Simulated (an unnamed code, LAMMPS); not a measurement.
# S in place of O at several sites of glassy 71SiO2-7B2O3-11Na2O-11K2O (mol %) (88 atoms), part 2 of 3

At which site of glassy 71SiO2-7B2O3-11Na2O-11K2O (mol %) (88 atoms) does S in place of O cost least, and what about the site decides it?

unnamed code; Kohn-Sham DFT, PBE, PAW (set soft_2), plane waves.

The cell: 20 Si, 4 B, 6 Na, 6 K and 52 O. The quench rate of 20 K/ps is orders of magnitude faster than experiment. The network of bonds at the start is that of the classical potential that made the cell. Only the Γ point is sampled, in a cell whose shortest periodic width is 11 Å.

So far. Step 2 (Single point at the start): The r.m.s. force at the start is 1.1 eV/Å. Step 3 (Relaxation): The relaxation was stopped at its limit after 73 steps, 10.8 eV below its start, with a largest force component of 0.17 eV/Å.

### 4. Single point at the relaxed geometry

One more single point at the end of the walk gives the fuller output and checks the residual forces.

The input, input.yaml:

```yaml
crystal:
  lattice:
    - [10.92063, 0.0, 0.0]
    - [0.0, 10.92063, 0.0]
    - [0.0, 0.0, 10.92063]
  atoms:
    - { symbol: Si, position: [0.93465, 0.46818, 0.40828] }
    - { symbol: Si, position: [0.51502, 0.78677, 0.79569] }
    - { symbol: Si, position: [0.06208, 0.94134, 0.53462] }
    - { symbol: Si, position: [0.52396, 0.7345, 0.36875] }
    - { symbol: Si, position: [0.51635, 0.21919, 0.54558] }
    - { symbol: Si, position: [0.98571, 0.12682, 0.99578] }
    [... 76 atom lines left out ...]
    - { symbol: O, position: [0.83988, 0.51077, 0.29292] }
    - { symbol: O, position: [0.01302, 0.58822, 0.45189] }
    - { symbol: O, position: [0.63231, 0.50323, 0.93816] }
    - { symbol: O, position: [0.6459, 0.6592, 0.32893] }
    - { symbol: O, position: [0.4727, 0.17861, 0.67868] }
    - { symbol: O, position: [0.69837, 0.22662, 0.8701] }
kpoints:
  mp_grid: { grid: [1, 1, 1] }
hamiltonian:
  xc: pbe
scf:
  occupations: { method: fixed }
output:
  forces: true
  stress: true
  populations: intrinsic
  dos:
    method: { smearing: { sigma: 0.1 } }
    de: 0.1
    projected: { site_lists: { B: [B], K: [K], Na: [Na], O: [O], Si: [Si] } }
  eigenvalues: true
  write_density: true
  write_potential: true
  volumetric_format: npy
```

The run is started by

```sh
dft run input.yaml --threads 4 --pin off --max-ram 8192MiB --backend cpu --events-out ev --progress --plain --runs-dir out
```

Numbers of over 12 decimals in the logs are rounded to 6 here.

Output:

```text
[...]
Crystal: 88 atoms, lattice volume = 1302.396 Å³
Basis set: ecut = 420 eV, 25533 PW (Γ), exchange–correlation on 150×150×150 points (8 copies of the dense FFT grid, shifted against one another)
Bands: 344, of which v1, the nominal top of the filled ones, is band 256 counted from 1 (255 counted from 0)
Symmetry: 1 space group operations
[...]
k-points: 1
[...]
SCF iter   1: F=—  HF=-61084.885770 eV  |F-HF|=—  |Δ(HF+E_count)|=         —  Δρ=1.84e-3  dr2=5.29e-2  ethr=1.77e-3  ⟨swp⟩=4.0  Hψ=1320  notcnv=0  defer=83
[...]
SCF iter   9: F=-61084.882836 eV  HF=-61084.882836 eV  |F-HF|=9.48e-9  |Δ(HF+E_count)|=   3.48e-8  Δρ=1.89e-6  dr2=4.46e-8  ethr=1.95e-11  ⟨swp⟩=26.0  Hψ=3357  notcnv=0
SCF 1 converged in 9 iterations: F = -61084.882836 eV  dr2 = 4.46e-8
[...]
WARN: The input density's exchange-correlation potential varies sharply where the density is thin. Do not read a vacuum level from v_tot or v_xc, or from such a field of the output density. On a cell that repeats whose density bears no net charge and no dipole along the vacuum's axis use v_es (v_loc + v_h of the components); [...]
SCF converged after 9 iterations
Free energy (F): -61084.882836 eV
[...]
Internal energy: -61084.882836 eV  (E = F + TS)
E sigma→0 (E₀):  -61084.882836 eV
Fermi energy:    3.313228 eV
[...]
--- Forces (eV/Å), atoms counted from 1 ---
  atom   1  Si    -0.08051265     0.14307775     0.01139500
  atom   2  Si    -0.03435250     0.01249647     0.00575384
  atom   3  Si    -0.02130519    -0.00653705    -0.08882736
  atom   4  Si    -0.01941448     0.01633119     0.02401744
  atom   5  Si    -0.00554587    -0.04363736     0.01085096
  atom   6  Si     0.00839829     0.01905803     0.03575256
  atom   7  Si     0.00003808     0.02823517     0.02220937
  atom   8  Si     0.01439287     0.10356398     0.00061380
  atom   9  Si     0.01448372     0.07067590     0.01010324
  atom  10  Si     0.00097413    -0.01048982    -0.00885587
  atom  11  Si    -0.05087726    -0.06985955     0.00236489
  atom  12  Si     0.03229457    -0.04397409    -0.03851090
  atom  13  Si    -0.10759722     0.05702623     0.01067271
  atom  14  Si     0.00144845     0.10412344    -0.04546571
[...]
atom  87  O     -0.01765462    -0.00286079    -0.01726295
  atom  88  O      0.06403960    -0.02250850    -0.04212085
  max |Σ_I F_I| component: 1.23e-4 eV/Å
--- Stress (GPa, compression-positive) ---
       -1.241161      -0.130511      -0.305832
       -0.130510       0.540479       0.729775
       -0.305829       0.729775      -1.253845
  P = ⅓ Tr σ = -0.6515 GPa (-6.515 kbar)
--- Band table (eV) ---
[...]
--- intrinsic populations: 88 sites ---
  site symbol       q [e]
     0     Si      2.3618
     1     Si      2.3737
     2     Si      2.4567
[...]
87      O      7.0652
  spilling = 0.000000 (of n_electrons = 512.000000)
```

Wall time 18 s (4 threads of Arm Neoverse V2, shared host); peak memory 1.6 GiB.

The program notes that the exchange-correlation potential is rough where the density is thin.

Numbers from this run:

```yaml
free_energy: -61084.8828 eV
free_energy_per_atom: -694.1464 eV/atom
scf_cycles: 9
pressure: -0.6515 GPa
r_m_s_force_component: 0.03802 eV/Å
longest_force: 0.2219 eV/Å
fermi_energy: 3.313 eV
spacing_of_highest_filled_and_lowest_empty_level: 3.356 eV
```

### 5. S on a site of O, site O50

The site has 2 bonded neighbours (B2) at 1.41 Å on average, by cutoffs that count no bonds between two metal atoms or like ions. The change is made in the relaxed cell and the atoms are relaxed again, with spin allowed.

The input, input.yaml:

```yaml
crystal:
  lattice:
    - [10.92063, 0.0, 0.0]
    - [0.0, 10.92063, 0.0]
    - [0.0, 0.0, 10.92063]
  atoms:
    [... atom lines 1 to 46 left out ...]
    - { symbol: O, position: [0.08301, 0.49118, 0.0342] }
    - { symbol: O, position: [0.65908, 0.00471, 0.07692] }
    - { symbol: O, position: [0.22043, 0.69083, 0.01274] }
    - { symbol: S, position: [0.46329, 0.50589, 0.5746], spin: 0.6 }
    - { symbol: O, position: [0.73785, 0.05797, 0.70754] }
    - { symbol: O, position: [0.82306, 0.83235, 0.71534] }
    - { symbol: O, position: [0.42838, 0.75106, 0.91857] }
    [... atom lines 54 to 88 left out ...]
magnetization:
  spin_polarized: true
kpoints:
  mp_grid: { grid: [1, 1, 1] }
hamiltonian:
  xc: pbe
scf:
  occupations: { method: fermi_dirac, width: 0.025 }
  lower_state_search: "off"
output:
  forces: true
  eigenvalues: true
relax:
  f_tol: 0.05
  max_steps: 90
```

Output:

```text
[...]
Crystal: 88 atoms, lattice volume = 1302.396 Å³
Basis set: ecut = 420 eV, 25533 PW (Γ), exchange–correlation on 150×150×150 points (8 copies of the dense FFT grid, shifted against one another)
Bands: 345, of which v1, the nominal top of the filled ones, is band 256 counted from 1 (255 counted from 0)
Symmetry: 1 space group operations
[...]
k-points: 1
[...]
Starting moments: Σ|m| = 1.8 μB on 3 of 88 sites
[...]
SCF iter   1: F=—  HF=-61458.532634 eV  |F-HF|=—  |Δ(HF+E_count)|=         —  Δρ=4.73e-2 (↑4.61e-2 ↓4.73e-2)  dr2=1.36e2  dr2_m=2.55e-1  M=0.000 μB ∫|m|=0.251 μB  β_m=0.30  ethr=3.10e-3  ⟨swp⟩=7.0  Hψ=3259  notcnv=0  defer=145
[...]
spin=Collinear: Resta preconditioning applied to the charge; magnetization (m = ρ↑ − ρ↓) channel mixes plain (no charge-response kernel on spin).
SCF iter   2: F=—  HF=-61427.570238 eV  |F-HF|=—  |Δ(HF+E_count)|=    3.10e1  Δρ=2.63e-2 (↑2.53e-2 ↓2.63e-2)  dr2=4.93e1  dr2_m=1.27e-1  M=0.000 μB ∫|m|=0.199 μB  β_m=0.30  ethr=3.10e-3  ⟨swp⟩=3.0  Hψ=1318  notcnv=0  defer=160
SCF iter   3: F=—  HF=-61412.947970 eV  |F-HF|=—  |Δ(HF+E_count)|=    1.46e1  Δρ=1.35e-2 (↑1.31e-2 ↓1.35e-2)  dr2=9.74e0  dr2_m=6.39e-2  M=0.000 μB ∫|m|=0.155 μB  β_m=0.30  ethr=3.10e-3  ⟨swp⟩=4.0  Hψ=1877  notcnv=0  defer=162
[...]
SCF iter   7: F=—  HF=-61409.948839 eV  |F-HF|=—  |Δ(HF+E_count)|=   1.88e-2  Δρ=8.79e-4 (↑7.69e-4 ↓8.79e-4)  dr2=1.23e-2  dr2_m=4.79e-3  M=0.000 μB ∫|m|=0.053 μB  β_m=0.30  ethr=1.09e-5  ⟨swp⟩=3.5  Hψ=1274  notcnv=0  defer=162
[...]
spin-set hold released at iteration 7 (site moments contracting): the magnetisation degrees of freedom join the quasi-Newton model from the next iteration; the mixer history was flushed
SCF iter   8: F=—  HF=-61409.954485 eV  |F-HF|=—  |Δ(HF+E_count)|=   5.65e-3  Δρ=6.34e-4 (↑5.69e-4 ↓6.34e-4)  dr2=7.25e-3  dr2_m=2.60e-3  M=0.000 μB ∫|m|=0.040 μB  β_m=0.65  ethr=2.41e-6  ⟨swp⟩=2.0  Hψ=741  notcnv=0  defer=162
[...]
SCF iter  12: F=-61409.964608 eV  HF=-61409.964612 eV  |F-HF|=4.10e-6  |Δ(HF+E_count)|=   4.35e-6  Δρ=1.08e-5 (↑1.08e-5 ↓9.15e-6)  dr2=4.41e-6  dr2_m=1.45e-7  M=0.000 μB ∫|m|=0.000 μB  ethr=5.34e-9  ⟨swp⟩=4.0  Hψ=2470  notcnv=0
WARN: the starting moments were not kept: the SCF closed with an absolute magnetisation of 4.1e-4 μB, where they sum to 1.8 μB in size (3 sites). That is at most 0.1 of that sum. Measured as dr2_m measures the in/out step, that magnetisation stands 1.9e-8 eV from none, [...]
SCF 1 converged in 12 iterations: F = -61409.964608 eV  dr2 = 4.41e-6
[...]
relax step   1: F+E_penalty+E_count = -61409.96460814 eV  Δ(F+E_penalty+E_count) = +0.000e0 eV  max|allowed force component| = 2.654e1 eV/Å  Δτ_max = 0.0000 Å  (12 SCF iters, dr2 threshold 6.25e-5 eV, accepted)
[... from here on, the SCF cycles and remarks between the steps are left out ...]
relax step   2: F+E_penalty+E_count = -61415.04270184 eV  Δ(F+E_penalty+E_count) = -5.078e0 eV  max|allowed force component| = 1.170e1 eV/Å  Δτ_max = 0.1432 Å  (6 SCF iters, dr2 threshold 1.00e-4 eV, accepted)
relax step   3: F+E_penalty+E_count = -61417.22792318 eV  Δ(F+E_penalty+E_count) = -2.185e0 eV  max|allowed force component| = 4.377e0 eV/Å  Δτ_max = 0.1914 Å  (6 SCF iters, dr2 threshold 1.00e-4 eV, accepted)
relax step   4: F+E_penalty+E_count = -61417.80570992 eV  Δ(F+E_penalty+E_count) = -5.778e-1 eV  max|allowed force component| = 1.086e0 eV/Å  Δτ_max = 0.2000 Å  (6 SCF iters, dr2 threshold 1.00e-4 eV, accepted)
relax step   5: F+E_penalty+E_count = -61417.96012286 eV  Δ(F+E_penalty+E_count) = -1.544e-1 eV  max|allowed force component| = 3.414e-1 eV/Å  Δτ_max = 0.1651 Å  (6 SCF iters, dr2 threshold 7.38e-5 eV, accepted)
relax step   6: F+E_penalty+E_count = -61418.02997149 eV  Δ(F+E_penalty+E_count) = -6.985e-2 eV  max|allowed force component| = 4.302e-1 eV/Å  Δτ_max = 0.2000 Å  (7 SCF iters, dr2 threshold 7.29e-6 eV, accepted)
relax step   7: F+E_penalty+E_count = -61418.05909339 eV  Δ(F+E_penalty+E_count) = -2.912e-2 eV  max|allowed force component| = 3.998e-1 eV/Å  Δτ_max = 0.0333 Å  (6 SCF iters, dr2 threshold 1.83e-5 eV, accepted)
relax step   8: F+E_penalty+E_count = -61418.06043408 eV  Δ(F+E_penalty+E_count) = -1.341e-3 eV  max|allowed force component| = 5.181e-1 eV/Å  Δτ_max = 0.1862 Å  (6 SCF iters, dr2 threshold 1.00e-4 eV, accepted)
relax step   9: F+E_penalty+E_count = -61418.10755347 eV  Δ(F+E_penalty+E_count) = -4.712e-2 eV  max|allowed force component| = 1.060e-1 eV/Å  Δτ_max = 0.0576 Å  (5 SCF iters, dr2 threshold 1.00e-4 eV, accepted)
relax step  10: F+E_penalty+E_count = -61418.12165591 eV  Δ(F+E_penalty+E_count) = -1.410e-2 eV  max|allowed force component| = 1.181e-1 eV/Å  Δτ_max = 0.0911 Å  (9 SCF iters, accepted)
relax step  11: F+E_penalty+E_count = -61418.13111602 eV  Δ(F+E_penalty+E_count) = -9.460e-3 eV  max|allowed force component| = 7.383e-2 eV/Å  Δτ_max = 0.0363 Å  (8 SCF iters, accepted)
relax step  12: F+E_penalty+E_count = -61418.13528814 eV  Δ(F+E_penalty+E_count) = -4.172e-3 eV  max|allowed force component| = 4.815e-2 eV/Å  Δτ_max = 0.0209 Å  (8 SCF iters, accepted)
SCF converged after 8 iterations
Magnetization: 0.0000 μB (256.0000 up, 256.0000 down)
Absolute magnetization: 0.0000 μB (∫|ρ↑−ρ↓|, with the PAW one-centre terms)
[...]
Per-site moments (μB) at R_I (Å): [(2.85748567146205e-10, 0.657948), (-2.882432938669532e-10, 0.648377), (3.7010739932981007e-10, 0.667102), (2.4588236313876234e-9, 0.670046), (9.3665907428692e-11, 0.656037), [...]
Free energy (F): -61418.135288 eV
[...]
Internal energy: -61418.135288 eV  (E = F + TS)
E sigma→0 (E₀):  -61418.135288 eV
Fermi energy:    5.237881 eV
[...]
Σ components = -61418.135288   (vs F -61418.135288, Δ=0.00e0)
--- Forces (eV/Å), atoms counted from 1 ---
  atom   1  Si    -0.00039683    -0.02493453     0.01811556
  atom   2  Si     0.01754614    -0.00617377     0.04815393
  atom   3  Si    -0.01420592     0.02368042    -0.02472617
  atom   4  Si    -0.00129569    -0.00736462     0.04600564
[...]
atom  88  O     -0.00120995    -0.00434040     0.02624149
  max |Σ_I F_I| component: 8.14e-5 eV/Å
--- Band table (eV) ---
[...]
--- Relaxed structure (12 steps of the walk, 12 accepted, 0 SCFs on fresh bases) ---
  F+E_penalty+E_count = -61418.13528814 eV   max|allowed force component| = 4.815e-2 eV/Å
  atoms:
    - { symbol: Si, position: [0.932998, 0.467688, 0.406479] }
    - { symbol: Si, position: [0.507516, 0.800897, 0.812168] }
    - { symbol: Si, position: [0.062135, 0.940720, 0.537368] }
    - { symbol: Si, position: [0.523775, 0.739693, 0.367176] }
[...]
- { symbol: O, position: [0.709158, 0.227126, 0.871907] }
```

Elapsed: 5 min, on 4 threads; peak memory 2.6 GiB; 19 min of CPU time.

The program notes that starting moments were not kept.

The relaxation converged after 12 steps, 8.17 eV below its start, with a largest force component of 0.048 eV/Å.

A closer look about the S atom, after relaxation: 14 atoms, nearest first, numbered in the order of the input, with positions taken from that point.

| atom | x | y | z | distance (Å) |
| --- | --- | --- | --- | --- |
| S50 | 0.00 | 0.00 | 0.00 | 0.00 |
| B21 | -0.14 | 1.68 | 0.65 | 1.80 |
| B24 | -1.70 | -0.98 | -0.32 | 1.99 |
| O66 | -1.19 | -2.30 | -0.65 | 2.67 |
| O55 | -0.10 | 2.74 | -0.25 | 2.75 |
| O57 | -0.11 | 1.94 | 1.96 | 2.76 |
| O70 | -2.35 | -0.42 | -1.52 | 2.83 |
| O60 | -2.62 | -0.96 | 0.88 | 2.93 |
| O79 | 1.57 | -2.51 | 0.02 | 2.96 |
| O39 | 2.14 | -0.80 | 2.03 | 3.05 |
| Si4 | 0.12 | 2.55 | -1.86 | 3.16 |
| Si5 | 0.03 | -3.19 | 0.06 | 3.19 |
| O86 | 1.45 | 1.74 | -2.31 | 3.23 |
| Si8 | 2.73 | -1.69 | 0.81 | 3.31 |

The largest move is 0.67 Å, by S50.

(Continued in part 3 of 3.)

[Logs are printed without paths, hosts, clocks, repeated set-up lines and the standing remarks that a program may print on its own settings, such as how far it seeks lower states.]

[Hosts, paths, dates, database ids (printed as entryN), source tags and the programs' standing remarks are cut or masked in the printed files.]
